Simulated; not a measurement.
# Resistivity from frozen vibrations: Ru(0001) with 2 thermally displaced layers, 2x2, part 2 of 2

Wanted: the phonon-limited resistivity of Ru at 80 K by the Landauer route.

unnamed code; plane-wave DFT, PBE, PAW files; ballistic transport by layer matching (Landauer), zero bias; PAW set soft_1.

So far. Step 2 (With 2 displaced layers): Over the solved energies the transmission per spin lies between 5.08 and 5.48, out of 5.32 channels of the lead on average (up to 5.64).

## 3. With 6 displaced layers

Each atom of 6 layers is moved at random, by amounts drawn from a normal law 0.0259 Å wide in each direction from the Debye model (600 K) at 80 K. A fresh draw is used; the growth of the resistance with length is what counts.

System of this step: Ru(0001) with 6 thermally displaced layers, 2x2. The cell holds 64 atoms: 64 Ru. Its edges and angles: a = 5.412 Å, b = 5.412 Å, c = 34.255 Å, α = 90.0°, β = 90.0°, γ = 120.0°. It derives from Ru. Regions: lead, 40 atoms (40 Ru); scattering region, 24 atoms (24 Ru). The structure is stacked along c, and the current runs across the ab planes.

input.yaml reads:

```yaml
crystal:
  lattice:
    - [5.4116, 0.0, 0.0]
    - [-2.7058, 4.6865830751, 0.0]
    - [0.0, 0.0, 34.2552]
  atoms:
    - { symbol: Ru, position: [0.1666666667, 0.3333333333, 0.03125] }
    - { symbol: Ru, position: [0.1666666667, 0.8333333333, 0.03125] }
    - { symbol: Ru, position: [0.6666666667, 0.3333333333, 0.03125] }
    - { symbol: Ru, position: [0.6666666667, 0.8333333333, 0.03125] }
    - { symbol: Ru, position: [0.3333333333, 0.1666666667, 0.09375] }
    - { symbol: Ru, position: [0.3333333333, 0.6666666667, 0.09375] }
    - { symbol: Ru, position: [0.8333333333, 0.1666666667, 0.09375] }
    - { symbol: Ru, position: [0.8333333333, 0.6666666667, 0.09375] }
    - { symbol: Ru, position: [0.1666666667, 0.3333333333, 0.15625] }
    - { symbol: Ru, position: [0.1666666667, 0.8333333333, 0.15625] }
    - { symbol: Ru, position: [0.6666666667, 0.3333333333, 0.15625] }
    - { symbol: Ru, position: [0.6666666667, 0.8333333333, 0.15625] }
    - { symbol: Ru, position: [0.3333333333, 0.1666666667, 0.21875] }
    - { symbol: Ru, position: [0.3333333333, 0.6666666667, 0.21875] }
    - { symbol: Ru, position: [0.8333333333, 0.1666666667, 0.21875] }
    - { symbol: Ru, position: [0.8333333333, 0.6666666667, 0.21875] }
    - { symbol: Ru, position: [0.1666666667, 0.3333333333, 0.28125] }
    - { symbol: Ru, position: [0.1666666667, 0.8333333333, 0.28125] }
    - { symbol: Ru, position: [0.6666666667, 0.3333333333, 0.28125] }
    - { symbol: Ru, position: [0.6666666667, 0.8333333333, 0.28125] }
    - { symbol: Ru, position: [0.3379140758, 0.1671858713, 0.3431882226] }
    - { symbol: Ru, position: [0.3276609335, 0.66413877, 0.3439163763] }
    - { symbol: Ru, position: [0.8279268956, 0.1655114462, 0.3436296919] }
    - { symbol: Ru, position: [0.8365128556, 0.6678521713, 0.3440185145] }
    - { symbol: Ru, position: [0.163181608, 0.3326175121, 0.4068423606] }
    - { symbol: Ru, position: [0.1703327469, 0.826379853, 0.4073938991] }
    - { symbol: Ru, position: [0.6752612402, 0.3376483061, 0.4064498189] }
    - { symbol: Ru, position: [0.6691913567, 0.8413855895, 0.4077311431] }
    - { symbol: Ru, position: [0.3455817206, 0.1739296311, 0.4690200315] }
    - { symbol: Ru, position: [0.3275418568, 0.6666420677, 0.469246023] }
    - { symbol: Ru, position: [0.8282624018, 0.1688488195, 0.4690747988] }
    - { symbol: Ru, position: [0.8333926016, 0.6601271016, 0.468250027] }
    - { symbol: Ru, position: [0.1613490224, 0.326872832, 0.5325642414] }
    - { symbol: Ru, position: [0.1652032176, 0.8351501441, 0.5310546263] }
    - { symbol: Ru, position: [0.6778861403, 0.340625332, 0.5317285522] }
    - { symbol: Ru, position: [0.6562713346, 0.8336206754, 0.5317665835] }
    - { symbol: Ru, position: [0.3364288391, 0.1632541322, 0.5951266857] }
    - { symbol: Ru, position: [0.3251912218, 0.6630132253, 0.5944565104] }
    - { symbol: Ru, position: [0.8390972909, 0.1777253424, 0.5938924424] }
    - { symbol: Ru, position: [0.8292622857, 0.664581485, 0.5929255456] }
    - { symbol: Ru, position: [0.1622965421, 0.3368149265, 0.6566891206] }
    - { symbol: Ru, position: [0.1707745731, 0.8291658485, 0.6575262654] }
    - { symbol: Ru, position: [0.6696396582, 0.3420283669, 0.6559229932] }
    - { symbol: Ru, position: [0.6638387272, 0.8347128308, 0.6570293512] }
    - { symbol: Ru, position: [0.3333333333, 0.1666666667, 0.71875] }
    - { symbol: Ru, position: [0.3333333333, 0.6666666667, 0.71875] }
    - { symbol: Ru, position: [0.8333333333, 0.1666666667, 0.71875] }
    - { symbol: Ru, position: [0.8333333333, 0.6666666667, 0.71875] }
    - { symbol: Ru, position: [0.1666666667, 0.3333333333, 0.78125] }
    - { symbol: Ru, position: [0.1666666667, 0.8333333333, 0.78125] }
    - { symbol: Ru, position: [0.6666666667, 0.3333333333, 0.78125] }
    - { symbol: Ru, position: [0.6666666667, 0.8333333333, 0.78125] }
    - { symbol: Ru, position: [0.3333333333, 0.1666666667, 0.84375] }
    - { symbol: Ru, position: [0.3333333333, 0.6666666667, 0.84375] }
    - { symbol: Ru, position: [0.8333333333, 0.1666666667, 0.84375] }
    - { symbol: Ru, position: [0.8333333333, 0.6666666667, 0.84375] }
    - { symbol: Ru, position: [0.1666666667, 0.3333333333, 0.90625] }
    - { symbol: Ru, position: [0.1666666667, 0.8333333333, 0.90625] }
    - { symbol: Ru, position: [0.6666666667, 0.3333333333, 0.90625] }
    - { symbol: Ru, position: [0.6666666667, 0.8333333333, 0.90625] }
    - { symbol: Ru, position: [0.3333333333, 0.1666666667, 0.96875] }
    - { symbol: Ru, position: [0.3333333333, 0.6666666667, 0.96875] }
    - { symbol: Ru, position: [0.8333333333, 0.1666666667, 0.96875] }
    - { symbol: Ru, position: [0.8333333333, 0.6666666667, 0.96875] }
kpoints:
  mp_grid: { grid: [5, 5, 1] }
hamiltonian:
  xc: pbe
  pseudopotentials: { kind: paw, paw: { folder: soft_1 } }
scf:
  occupations: { method: fermi_dirac, width: 0.1 }
output:
  transmission:
    leads: [[0, 8]]
    kmesh: [10, 10]
    e_range: [-0.05, 0.05]
    de: 0.05
  write_potential: true
  write_density: true
  volumetric_format: npy
```

Launch:

```sh
$ dft run input.yaml --threads 4 --pin off --max-ram 15360MiB --backend cpu --events-out ev --progress --plain --runs-dir out
```

Numbers of over 12 decimals in the logs are rounded to 6 here.

What it wrote:

```text
[...]
Crystal: 64 atoms, lattice volume = 868.777 Å³
Basis set: ecut = 420 eV, 16909 PW (Γ)
Bands: 615, of which v1, the nominal top of the filled ones, is band 512 counted from 1 (511 counted from 0)
Symmetry: 1 space group operations
[...]
k-points: 13 of 25 (time reversal used)
[...]
SCF iter   1: F=—  HF=-376278.545198 eV  |F-HF|=—  |Δ(HF+E_count)|=         —  Δρ=1.22e-1  dr2=1.24e2  ethr=3.10e-3  ⟨swp⟩=5.0  Hψ=26005  notcnv=0  defer=3
[...]
SCF iter   9: F=-376238.950860 eV  HF=-376238.950860 eV  |F-HF|=1.47e-8  |Δ(HF+E_count)|=   3.78e-9  Δρ=8.76e-7  dr2=1.67e-8  ethr=9.77e-12  ⟨swp⟩=2.0  Hψ=13842  notcnv=0
SCF 1 converged in 9 iterations: F = -376238.950860 eV  dr2 = 1.67e-8
[...]
transmission: 329 of 3276 steps passed
transmission: 656 of 3276 steps passed
[...]
transmission: 3276 of 3276 steps passed
SCF converged after 9 iterations
Free energy (F): -376238.950860 eV
[...]
Internal energy: -376236.867036 eV  (E = F + TS)
E sigma→0 (E₀):  -376237.908948 eV
Entropy (-TS):   -2.083823 eV (-32.560 meV/atom)
Fermi energy:    23.366345 eV
[...]
--- Band table (eV; the first three rows and the last of 13) ---
  k-point 0: bands = [... 508 lower, 24.1063, 24.1100, 24.1155, 24.1320, 24.1375, 24.1403, 24.2766, 24.2767, ... 99 higher]
  k-point 1: bands = [... 508 lower, 23.4920, 23.8188, 23.8478, 23.8666, 23.8782, 23.8887, 23.8978, 23.9086, ... 99 higher]
  k-point 2: bands = [... 508 lower, 23.0471, 23.1020, 23.1494, 23.1589, 23.2097, 23.2247, 23.3650, 23.3775, ... 99 higher]
  k-point 12: bands = [... 508 lower, 23.2562, 23.2763, 23.2845, 23.2968, 23.3038, 23.4012, 23.4054, 23.4117, ... 99 higher]
--- Transmission ---
  basis      : 223 plane waves across, 63 finite elements along
  points     : 52, standing for a mesh of 10 x 10
[...]
channels       : 5.280000e0 a spin
[...]
junction   : crystal 0 to crystal 0, 0.70 to 30.67 Å
    transmission   : 5.021312e0 a spin
[...]
```

Wall time 15 min (4 threads of Arm Neoverse V2, shared host); peak memory 10 GiB.

This step gave:

```
free energy                                    : -376238.9509 eV
energy at zero smearing                        : -376237.9089 eV
Fermi energy                                   : 23.37 eV
transmission per spin nearest the Fermi level  : 5.021
open channels per spin nearest the Fermi level : 5.28
step of the lead's potential                   : 1.7 meV
```

Per spin. Transmission, zone mean against energy, zero at the Fermi level:

```csv
energy (eV),"transmission, zone mean"
-0.0500,4.96
0.0000,5.02
0.0500,5.44
```

Over the solved energies the transmission per spin lies between 4.96 and 5.44, out of 5.5 channels of the lead on average (up to 6.06).

## 4. With 10 displaced layers

Each atom of 10 layers is moved at random, by amounts drawn from a normal law 0.0259 Å wide in each direction from the Debye model (600 K) at 80 K. A fresh draw is used; the growth of the resistance with length is what counts.

System of this step: Ru(0001) with 10 thermally displaced layers, 2x2. The cell holds 80 atoms: 80 Ru. Its edges and angles: a = 5.412 Å, b = 5.412 Å, c = 42.819 Å, α = 90.0°, β = 90.0°, γ = 120.0°. It derives from Ru. Regions: lead, 40 atoms (40 Ru); scattering region, 40 atoms (40 Ru). The structure is stacked along c, and the current runs across the ab planes.

input.yaml reads:

```yaml
crystal:
  lattice:
    - [5.4116, 0.0, 0.0]
    - [-2.7058, 4.6865830751, 0.0]
    - [0.0, 0.0, 42.819]
  atoms:
    - { symbol: Ru, position: [0.1666666667, 0.3333333333, 0.025] }
    - { symbol: Ru, position: [0.1666666667, 0.8333333333, 0.025] }
    - { symbol: Ru, position: [0.6666666667, 0.3333333333, 0.025] }
    - { symbol: Ru, position: [0.6666666667, 0.8333333333, 0.025] }
    - { symbol: Ru, position: [0.3333333333, 0.1666666667, 0.075] }
    - { symbol: Ru, position: [0.3333333333, 0.6666666667, 0.075] }
    - { symbol: Ru, position: [0.8333333333, 0.1666666667, 0.075] }
    - { symbol: Ru, position: [0.8333333333, 0.6666666667, 0.075] }
    - { symbol: Ru, position: [0.1666666667, 0.3333333333, 0.125] }
    - { symbol: Ru, position: [0.1666666667, 0.8333333333, 0.125] }
    - { symbol: Ru, position: [0.6666666667, 0.3333333333, 0.125] }
    - { symbol: Ru, position: [0.6666666667, 0.8333333333, 0.125] }
    - { symbol: Ru, position: [0.3333333333, 0.1666666667, 0.175] }
    - { symbol: Ru, position: [0.3333333333, 0.6666666667, 0.175] }
    - { symbol: Ru, position: [0.8333333333, 0.1666666667, 0.175] }
    - { symbol: Ru, position: [0.8333333333, 0.6666666667, 0.175] }
    - { symbol: Ru, position: [0.1666666667, 0.3333333333, 0.225] }
    - { symbol: Ru, position: [0.1666666667, 0.8333333333, 0.225] }
    - { symbol: Ru, position: [0.6666666667, 0.3333333333, 0.225] }
    - { symbol: Ru, position: [0.6666666667, 0.8333333333, 0.225] }
    - { symbol: Ru, position: [0.3324865549, 0.1634329484, 0.2741892749] }
    - { symbol: Ru, position: [0.3280181979, 0.6694428489, 0.2755982504] }
    - { symbol: Ru, position: [0.8295808269, 0.1607332385, 0.2755277265] }
    - { symbol: Ru, position: [0.825240391, 0.6627285833, 0.2753753857] }
    - { symbol: Ru, position: [0.156971542, 0.3354671487, 0.3246484164] }
    - { symbol: Ru, position: [0.1669802928, 0.8329152542, 0.3251221718] }
    - { symbol: Ru, position: [0.6678926338, 0.3291450611, 0.3258589389] }
    - { symbol: Ru, position: [0.6724693008, 0.8379930419, 0.3257041236] }
    - { symbol: Ru, position: [0.3394310401, 0.1713282862, 0.375045694] }
    - { symbol: Ru, position: [0.3261364142, 0.6659208489, 0.3745348526] }
    - { symbol: Ru, position: [0.8272422905, 0.1680940319, 0.3746563297] }
    - { symbol: Ru, position: [0.8255278513, 0.6609064522, 0.3751622497] }
    - { symbol: Ru, position: [0.1720339205, 0.3406369103, 0.424991589] }
    - { symbol: Ru, position: [0.1755217701, 0.8410776649, 0.4256952389] }
    - { symbol: Ru, position: [0.6587466759, 0.3401190231, 0.4252052896] }
    - { symbol: Ru, position: [0.6697185857, 0.8353835225, 0.4252313647] }
    - { symbol: Ru, position: [0.3338699449, 0.164684485, 0.4738505213] }
    - { symbol: Ru, position: [0.3305930158, 0.6622278718, 0.4756529248] }
    - { symbol: Ru, position: [0.8321827195, 0.1671276786, 0.4744864399] }
    - { symbol: Ru, position: [0.8308592682, 0.6666029727, 0.4741021374] }
    - { symbol: Ru, position: [0.1678118868, 0.3327475248, 0.5242832697] }
    - { symbol: Ru, position: [0.1566130621, 0.8361667823, 0.5248201198] }
    - { symbol: Ru, position: [0.6634796197, 0.3320291148, 0.5260980025] }
    - { symbol: Ru, position: [0.6666676648, 0.8338117082, 0.5241011112] }
    - { symbol: Ru, position: [0.3437457882, 0.1717337061, 0.5756449286] }
    - { symbol: Ru, position: [0.3360925626, 0.6717291046, 0.5752242257] }
    - { symbol: Ru, position: [0.8358458492, 0.1658261459, 0.5741090811] }
    - { symbol: Ru, position: [0.8329110332, 0.6559804049, 0.5748549658] }
    - { symbol: Ru, position: [0.1628087533, 0.3275738972, 0.6253706136] }
    - { symbol: Ru, position: [0.1645021715, 0.8309206271, 0.625314228] }
    - { symbol: Ru, position: [0.6682227538, 0.3410042962, 0.6252124435] }
    - { symbol: Ru, position: [0.6590291885, 0.8225956807, 0.6242095043] }
    - { symbol: Ru, position: [0.3383917189, 0.166387194, 0.6748288598] }
    - { symbol: Ru, position: [0.3376508555, 0.6595829398, 0.6746459883] }
    - { symbol: Ru, position: [0.8326921205, 0.1699048498, 0.6745989139] }
    - { symbol: Ru, position: [0.8259670586, 0.6578018582, 0.6754408688] }
    - { symbol: Ru, position: [0.1692068401, 0.3307024327, 0.7250987339] }
    - { symbol: Ru, position: [0.1591813174, 0.8307276362, 0.725832928] }
    - { symbol: Ru, position: [0.6736956012, 0.3460928496, 0.7245241668] }
    - { symbol: Ru, position: [0.6689022027, 0.8322536072, 0.7253420191] }
    - { symbol: Ru, position: [0.3333333333, 0.1666666667, 0.775] }
    - { symbol: Ru, position: [0.3333333333, 0.6666666667, 0.775] }
    - { symbol: Ru, position: [0.8333333333, 0.1666666667, 0.775] }
    - { symbol: Ru, position: [0.8333333333, 0.6666666667, 0.775] }
    - { symbol: Ru, position: [0.1666666667, 0.3333333333, 0.825] }
    - { symbol: Ru, position: [0.1666666667, 0.8333333333, 0.825] }
    - { symbol: Ru, position: [0.6666666667, 0.3333333333, 0.825] }
    - { symbol: Ru, position: [0.6666666667, 0.8333333333, 0.825] }
    - { symbol: Ru, position: [0.3333333333, 0.1666666667, 0.875] }
    - { symbol: Ru, position: [0.3333333333, 0.6666666667, 0.875] }
    - { symbol: Ru, position: [0.8333333333, 0.1666666667, 0.875] }
    - { symbol: Ru, position: [0.8333333333, 0.6666666667, 0.875] }
    - { symbol: Ru, position: [0.1666666667, 0.3333333333, 0.925] }
    - { symbol: Ru, position: [0.1666666667, 0.8333333333, 0.925] }
    - { symbol: Ru, position: [0.6666666667, 0.3333333333, 0.925] }
    - { symbol: Ru, position: [0.6666666667, 0.8333333333, 0.925] }
    - { symbol: Ru, position: [0.3333333333, 0.1666666667, 0.975] }
    - { symbol: Ru, position: [0.3333333333, 0.6666666667, 0.975] }
    - { symbol: Ru, position: [0.8333333333, 0.1666666667, 0.975] }
    - { symbol: Ru, position: [0.8333333333, 0.6666666667, 0.975] }
kpoints:
  mp_grid: { grid: [5, 5, 1] }
hamiltonian:
  xc: pbe
  pseudopotentials: { kind: paw, paw: { folder: soft_1 } }
scf:
  occupations: { method: fermi_dirac, width: 0.1 }
output:
  transmission:
    leads: [[0, 8]]
    kmesh: [10, 10]
    e_range: [-0.05, 0.05]
    de: 0.05
  write_potential: true
  write_density: true
  volumetric_format: npy
```

What it wrote:

```text
[...]
Crystal: 80 atoms, lattice volume = 1085.972 Å³
Basis set: ecut = 420 eV, 21185 PW (Γ)
Bands: 768, of which v1, the nominal top of the filled ones, is band 640 counted from 1 (639 counted from 0)
Symmetry: 1 space group operations
[...]
k-points: 13 of 25 (time reversal used)
[...]
SCF iter   1: F=—  HF=-470348.003235 eV  |F-HF|=—  |Δ(HF+E_count)|=         —  Δρ=1.22e-1  dr2=1.56e2  ethr=3.10e-3  ⟨swp⟩=5.0  Hψ=32487  notcnv=0  defer=23
[...]
SCF iter   9: F=-470298.495248 eV  HF=-470298.495248 eV  |F-HF|=1.07e-8  |Δ(HF+E_count)|=   5.24e-9  Δρ=7.11e-7  dr2=1.28e-8  ethr=7.81e-12  ⟨swp⟩=2.0  Hψ=17637  notcnv=0
SCF 1 converged in 9 iterations: F = -470298.495248 eV  dr2 = 1.28e-8
[...]
transmission: 422 of 4212 steps passed
transmission: 845 of 4212 steps passed
[...]
transmission: 4212 of 4212 steps passed
SCF converged after 9 iterations
Free energy (F): -470298.495248 eV
[...]
Internal energy: -470295.931454 eV  (E = F + TS)
E sigma→0 (E₀):  -470297.213351 eV
Entropy (-TS):   -2.563794 eV (-32.047 meV/atom)
Fermi energy:    23.359203 eV
[...]
--- Band table (eV; the first three rows and the last of 13) ---
  k-point 0: bands = [... 636 lower, 24.2325, 24.2547, 24.3849, 24.3907, 24.4011, 24.4074, 24.4113, 24.4124, ... 124 higher]
  k-point 1: bands = [... 636 lower, 23.6051, 23.6131, 23.6238, 23.8151, 23.8267, 23.8329, 23.8515, 23.8628, ... 124 higher]
  k-point 2: bands = [... 636 lower, 23.1429, 23.1478, 23.1671, 23.1701, 23.1858, 23.1895, 23.2795, 23.2957, ... 124 higher]
  k-point 12: bands = [... 636 lower, 23.1671, 23.2974, 23.3156, 23.3312, 23.3411, 23.3481, 23.3560, 23.3678, ... 124 higher]
--- Transmission ---
  basis      : 223 plane waves across, 81 finite elements along
  points     : 52, standing for a mesh of 10 x 10
[...]
channels       : 5.280000e0 a spin
[...]
junction   : crystal 0 to crystal 0, 1.44 to 39.98 Å
    transmission   : 4.782634e0 a spin
[...]
```

Elapsed: 24 min, on 4 threads; peak memory 8.4 GiB.

This step gave:

```yaml
free_energy: -470298.4952 eV
energy_at_zero_smearing: -470297.2134 eV
fermi_energy: 23.36 eV
transmission_per_spin_nearest_the_fermi_level: 4.783
step_of_the_lead_s_potential: 0.9 meV
```

Per spin. Transmission, zone mean against energy, zero at the Fermi level:

| energy (eV) | transmission, zone mean |
| --- | --- |
| -0.0500 | 4.79 |
| 0.0000 | 4.78 |
| 0.0500 | 5.04 |

Over the solved energies the transmission per spin lies between 4.78 and 5.04, out of 5.44 channels of the lead on average (up to 5.88).

## 5. The fit

This step: plane-wave DFT, PBE, PAW files; ballistic transport by layer matching (Landauer), zero bias; resistivity from the slope of the area resistance; PAW set soft_1.

Numbers from this step:

| Quantity | Value |
| --- | --- |
| resistivity | 3.431 µΩ cm |
| intercept | -0.002579 fΩ m² |
| scatter about the fit | 3.61e-4 fΩ m² |

Resistance, by row:

```
run  length (Å)      T  channels N  RA (fΩ m²)
 n2       4.282  5.219        5.32     0.01186
 n6       12.85  5.137         5.5       0.042
n10       21.41  4.869        5.44     0.07062
```

The area resistance by length of the displaced region:

| length of the displaced region (Å) | area resistance (fΩ m²) |
| --- | --- |
| 4.28 | 0.0119 |
| 12.85 | 0.0420 |
| 21.41 | 0.0706 |

The area resistance goes from 0.012 to 0.071 fΩ m² between 4.3 and 21.4 Å, a slope of 3.4 µΩ cm.

By hand from the end points: (0.07062 − 0.01186) fΩ m² / (21.41 − 4.28) Å = 3.4 µΩ cm, since 1 fΩ m² per Å is 1000 µΩ cm.

## 6. Results

* resistivity from the slope: 3.43 µΩ cm
* area resistance over 4.28 Å: 0.0119 fΩ m²
* area resistance over 12.8 Å: 0.0420 fΩ m²
* area resistance over 21.4 Å: 0.0706 fΩ m²

The slope gives 3.4 µΩ cm. The points scatter by 3.6e-4 fΩ m² about the line, with one random draw a length in a 2x2 cell, so the slope is a rough value. The mean square of the displacements drawn is 0.73, 0.99 and 0.93 of the nominal one at the three lengths; with each resistance scaled back by that, the slope is 3.5 µΩ cm, the value used below. The lead's own channel count moves between the runs (5.32, 5.5 and 5.44), which shifts RA and the slope too. Read with a model of isotropic scattering on a spherical Fermi surface and the lead's 1.6×10¹⁵ S/m², this slope means a mean free path near 156 Å; over these lengths the model's slope is 1.19 times its bulk resistivity, which would be 3.0 µΩ cm. This far under the Debye temperature the model doesn't describe a real metal: frozen displacements count zero-point motion as scattering and turn electrons through all angles, while in the metal the short-wave phonons freeze out.

[Logs are printed without paths, hosts, clocks, repeated set-up lines and the standing remarks that a program may print on its own settings, such as how far it seeks lower states.]

[Hosts, paths, dates, database ids (printed as entryN), source tags and the programs' standing remarks are cut or masked in the printed files.]
